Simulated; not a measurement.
# Changed inputs in constrained RPA: MoBr2 (1T sheet)

What does U in MoBr2 (1T sheet) depend on besides the window?

Calculated with an electronic-structure code; constrained RPA on PBEsol, plane waves, PAW.

This is a report of a sequence of runs, with most program output left out.

### 1. The starting structure

The cell holds 3 atoms: 1 Mo and 2 Br. Its edges and angles: a = 3.298 Å, b = 3.298 Å, c = 30.253 Å, α = 90.0°, β = 90.0°, γ = 120.0°. Vacuum lies along c.

As a file:

```cif
data_structure
_symmetry_space_group_name_H-M 'P 1'
_symmetry_Int_Tables_number 1
_cell_length_a 3.2985
_cell_length_b 3.2985
_cell_length_c 30.2531
_cell_angle_alpha 90.000
_cell_angle_beta 90.000
_cell_angle_gamma 120.000
_cell_volume 285.05
loop_
_atom_site_label
_atom_site_type_symbol
_atom_site_fract_x
_atom_site_fract_y
_atom_site_fract_z
_atom_site_occupancy
Mo1 Mo 0.00000 0.00000 0.31776 1
Br2 Br 0.33333 0.66667 0.37605 1
Br3 Br 0.66667 0.33333 0.25947 1
```

The structure was relaxed with PBEsol. The structure was generated from a model, not taken from a measurement. The runs that relaxed it are not among those shown. The program's search for lower electronic states was switched off, so nothing shows that the state found is the lowest. The default PAW set here is soft_2. Its files were made with PBE. The Coulomb interaction is cut off across the vacuum.

### 2. Base: Mo t2g, bands v2 to c1, 6×6×1 mesh, medium accuracy

Constrained RPA screens the interaction with every transition except those inside the target bands, which a later many-body model would treat itself.

Input file input.yaml:

```yaml
crystal:
  lattice:
    - [0.0, 2.33236136, 2.33236136]
    - [2.33236136, -2.33236136, 0.0]
    - [17.46662, 17.46662, -17.46662]
  atoms:
    - { symbol: Mo, position: [0.0, 0.0, 0.3177617107] }
    - { symbol: Br, position: [0.3333333333, 0.6666666667, 0.3760534074] }
    - { symbol: Br, position: [0.6666666667, 0.3333333333, 0.259470014] }
  periodic: [true, true, false]
kpoints:
  mp_grid: { grid: [12, 12, 1] }
hamiltonian:
  xc: pbesol
scf:
  occupations: { method: gaussian, width: 0.08 }
  n_extra_bands: 19
  max_iter: 150
  lower_state_search: "off"
output:
  crpa:
    kmesh: [6, 6, 1]
    target_bands: [v2, c1]
    projections: [{ species: Mo, l: d, shell: 4, orbitals: [dxz, dyz, dxy] }]
  local_orbitals:
    kmesh: [12, 12, 1]
    orbitals: [{ species: Mo, l: d, shell: 4, orbitals: [dxz, dyz, dxy] }]
    window: { bands: [v2, c1] }
    seedname: lo
```

Command:

```
dft run input.yaml --threads 4 --pin off --max-ram 14745MiB --backend cpu --events-out ev --progress --plain --runs-dir out
```

The job ended after 70 s (4 threads of Arm Neoverse V1, shared host; peak memory 1.7 GiB).

Numbers from this step:

```yaml
u: 2.370 eV
u_prime_inter_orbital: 1.869 eV
j: 0.2285 eV
bare_v: 9.927 eV
bare_j: 0.3474 eV
stated_bound_on_u: 0.004583 eV
u_over_bare_v: 0.2387
electrons_in_the_window: 4.000
head_of_the_constrained_inverse_dielectric_matrix: 0.5595
least_eigenvalue_of_the_projection_s_overlap: 0.4437
target_functions: 3
bands_in_the_sums: 30
r_m_s_miss_of_the_model_bands: 0.005009 eV
width_of_the_target_bands: 3.781 eV
weight_of_the_projected_orbitals_in_the_window: 0.8227
```

On the Mo t2g shell, screening brings the on-site interaction from 9.9 eV down to U = 2.37 eV.

### 3. Changed: 9×9×1 mesh

Edit input.yaml of step 2 so:

```diff
@@ -21,9 +21,4 @@
   crpa:
-    kmesh: [6, 6, 1]
+    kmesh: [9, 9, 1]
     target_bands: [v2, c1]
     projections: [{ species: Mo, l: d, shell: 4, orbitals: [dxz, dyz, dxy] }]
-  local_orbitals:
-    kmesh: [12, 12, 1]
-    orbitals: [{ species: Mo, l: d, shell: 4, orbitals: [dxz, dyz, dxy] }]
-    window: { bands: [v2, c1] }
-    seedname: lo
```

Wall time 4 min (4 threads); peak memory 1.8 GiB.

This step gave:

```
U                                                 : 2.551 eV
U prime (inter-orbital)                           : 2.029 eV
J                                                 : 0.2386 eV
bare V                                            : 10.11 eV
bare J                                            : 0.3575 eV
stated bound on U                                 : 0.005386 eV
U over bare V                                     : 0.2522
electrons in the window                           : 4.000
head of the constrained inverse dielectric matrix : 0.6036
least eigenvalue of the projection's overlap      : 0.2571
target functions                                  : 3
bands in the sums                                 : 30
width of the target bands                         : 3.781 eV
weight of the projected orbitals in the window    : 0.8227
```

On the Mo t2g shell, screening brings the on-site interaction from 10.1 eV down to U = 2.55 eV.

### 4. Changed: 3×3×1 mesh

Edit input.yaml of step 3 so:

```diff
@@ -21,3 +21,3 @@
   crpa:
-    kmesh: [9, 9, 1]
+    kmesh: [3, 3, 1]
     target_bands: [v2, c1]
```

The job ended after 26 s (4 threads; peak memory 1.5 GiB).

This step gave:

```
U                                                 : 3.223 eV
U prime (inter-orbital)                           : 2.607 eV
J                                                 : 0.2840 eV
bare V                                            : 11.42 eV
bare J                                            : 0.4116 eV
stated bound on U                                 : 0.007941 eV
U over bare V                                     : 0.2824
electrons in the window                           : 4.000
head of the constrained inverse dielectric matrix : 0.5899
least eigenvalue of the projection's overlap      : 0.7371
target functions                                  : 3
bands in the sums                                 : 30
width of the target bands                         : 3.781 eV
weight of the projected orbitals in the window    : 0.8227
```

On the Mo t2g shell, screening brings the on-site interaction from 11.4 eV down to U = 3.22 eV.

### 5. Changed: accuracy high

Edit input.yaml of step 4 so:

```diff
@@ -21,4 +21,5 @@
   crpa:
-    kmesh: [3, 3, 1]
+    kmesh: [6, 6, 1]
     target_bands: [v2, c1]
     projections: [{ species: Mo, l: d, shell: 4, orbitals: [dxz, dyz, dxy] }]
+    accuracy: high
```

Run time: 1.7 min. Hardware: 4 threads; peak memory 1.7 GiB.

This step gave:

| Item | Value |
| --- | --- |
| U | 2.370 eV |
| U prime (inter-orbital) | 1.870 eV |
| J | 0.2286 eV |
| bare V | 9.927 eV |
| bare J | 0.3474 eV |
| stated bound on U | 4.20e-4 eV |
| U over bare V | 0.2388 |
| electrons in the window | 4.000 |
| head of the constrained inverse dielectric matrix | 0.5595 |
| least eigenvalue of the projection's overlap | 0.4437 |
| target functions | 3 |
| bands in the sums | 30 |
| width of the target bands | 3.781 eV |
| weight of the projected orbitals in the window | 0.8227 |

On the Mo t2g shell, screening brings the on-site interaction from 9.9 eV down to U = 2.37 eV.

### 6. Changed: sums over states on smooth products

Edit input.yaml of step 5 so:

```diff
@@ -24,2 +24,5 @@
     projections: [{ species: Mo, l: d, shell: 4, orbitals: [dxz, dyz, dxy] }]
-    accuracy: high
+    accuracy: sum_over_states
+    pair_densities: pseudo
+    n_empty_bands: 28
+    ecut_chi: 136
```

The job ended after 9.8 s (4 threads; peak memory 0.59 GiB).

This variant gives U = 2.52 eV against 2.37 eV. It is a finite sum over empty states with no bound on its error and stays out of the table below.

### 7. Changed: one k-point

Edit input.yaml of step 6 so:

```diff
@@ -21,8 +21,4 @@
   crpa:
-    kmesh: [6, 6, 1]
+    kmesh: [1, 1, 1]
     target_bands: [v2, c1]
     projections: [{ species: Mo, l: d, shell: 4, orbitals: [dxz, dyz, dxy] }]
-    accuracy: sum_over_states
-    pair_densities: pseudo
-    n_empty_bands: 28
-    ecut_chi: 136
```

Wall time 10 s (4 threads); peak memory 1.3 GiB; 38 s of CPU time.

The run ended normally, though the input holds a fault or crude settings.

The fault put into this input: one k-point. It printed U = 1.62 eV, which is no property of the model meant.

### 8. Changed: PBE

This step: constrained RPA on PBE, plane waves, PAW.

Edit input.yaml of step 7 so:

```diff
@@ -13,3 +13,3 @@
 hamiltonian:
-  xc: pbesol
+  xc: pbe
 scf:
@@ -21,3 +21,3 @@
   crpa:
-    kmesh: [1, 1, 1]
+    kmesh: [6, 6, 1]
     target_bands: [v2, c1]
```

It took 67 s on 4 threads; peak memory 1.7 GiB; 4.2 min of CPU time.

Numbers from this step:

```
U                                                 : 2.522 eV
U prime (inter-orbital)                           : 1.999 eV
J                                                 : 0.2401 eV
bare V                                            : 10.21 eV
bare J                                            : 0.3612 eV
stated bound on U                                 : 0.005192 eV
U over bare V                                     : 0.2472
electrons in the window                           : 4.000
head of the constrained inverse dielectric matrix : 0.5707
least eigenvalue of the projection's overlap      : 0.5146
target functions                                  : 3
bands in the sums                                 : 30
width of the target bands                         : 3.741 eV
weight of the projected orbitals in the window    : 0.8246
```

On the Mo t2g shell, screening brings the on-site interaction from 10.2 eV down to U = 2.52 eV.

### 9. Changed: strain +3%

This step: constrained RPA on PBEsol, plane waves, PAW.

The cell differs from the one that the last finished run ended in (a 3.298 → 3.397 Å, b 3.298 → 3.397 Å).

Edit input.yaml of step 8 so:

```diff
@@ -2,4 +2,4 @@
   lattice:
-    - [0.0, 2.33236136, 2.33236136]
-    - [2.33236136, -2.33236136, 0.0]
+    - [0.0, 2.4023322008, 2.4023322008]
+    - [2.4023322008, -2.4023322008, 0.0]
     - [17.46662, 17.46662, -17.46662]
@@ -13,3 +13,3 @@
 hamiltonian:
-  xc: pbe
+  xc: pbesol
 scf:
@@ -24 +24,6 @@
     projections: [{ species: Mo, l: d, shell: 4, orbitals: [dxz, dyz, dxy] }]
+  local_orbitals:
+    kmesh: [12, 12, 1]
+    orbitals: [{ species: Mo, l: d, shell: 4, orbitals: [dxz, dyz, dxy] }]
+    window: { bands: [v2, c1] }
+    seedname: lo
```

The job ended after 72 s (4 threads; peak memory 1.7 GiB).

Numbers from this step:

```
U                                                 : 2.681 eV
U prime (inter-orbital)                           : 2.118 eV
J                                                 : 0.2593 eV
bare V                                            : 10.68 eV
bare J                                            : 0.3872 eV
stated bound on U                                 : 0.005731 eV
U over bare V                                     : 0.2510
electrons in the window                           : 4.000
head of the constrained inverse dielectric matrix : 0.5752
least eigenvalue of the projection's overlap      : 0.6303
target functions                                  : 3
bands in the sums                                 : 30
r.m.s. miss of the model bands                    : 0.003497 eV
width of the target bands                         : 3.305 eV
weight of the projected orbitals in the window    : 0.8446
```

On the Mo t2g shell, screening brings the on-site interaction from 10.7 eV down to U = 2.68 eV.

### 10. Side by side

Times are wall times on 4 threads of Arm Neoverse V1, shared host, good to a factor of about two.

```csv
run,bare V (eV),U (eV),J (eV),bound on U (eV),width (eV),time
target window,9.93,2.370,0.229,0.0046,3.78,70 s
9×9×1 mesh,10.11,2.551,0.239,0.0054,3.78,4 min
3×3×1 mesh,11.42,3.223,0.284,0.0079,3.78,26 s
accuracy high,9.93,2.370,0.229,0.0004,3.78,1.7 min
PBE,10.21,2.522,0.240,0.0052,3.74,67 s
strain +3%,10.68,2.681,0.259,0.0057,3.31,72 s
```

### 11. Results

| Property | Result |
| --- | --- |
| target window | U 2.37 eV, J 0.23 eV |
| 9×9×1 mesh | U 2.55 eV, J 0.24 eV |
| 3×3×1 mesh | U 3.22 eV, J 0.28 eV |
| accuracy high | U 2.37 eV, J 0.23 eV |
| PBE | U 2.52 eV, J 0.24 eV |
| strain +3% | U 2.68 eV, J 0.26 eV |

What this shows: 9×9×1 mesh moves U by +0.18 eV at 3.4 times the time. 3×3×1 mesh moves U by +0.85 eV at 0.37 times the time. Accuracy high moves U by +0.001 eV (within the solver's bounds, for the mean over orbitals). PBE moves U by +0.15 eV. Strain +3% moves U by +0.31 eV. The printed bound covers the solver alone, not the mesh. The parent state is non-magnetic and the interaction static (zero frequency); U depends on the window and the orbitals, so it belongs to this model alone.

[Paths, hosts, dates, memory and timing lines, banners, echoed tables and standing remarks are left out of the program output.]

[Logs are printed without paths, hosts, clocks, repeated set-up lines and the standing remarks that a program may print on its own settings, such as how far it seeks lower states.]

[Runs of the session that timed out or met a known fault of the program may be left out.]

[Hosts, paths, dates, database ids (printed as entryN), source tags and the programs' standing remarks are cut or masked in the printed files.]
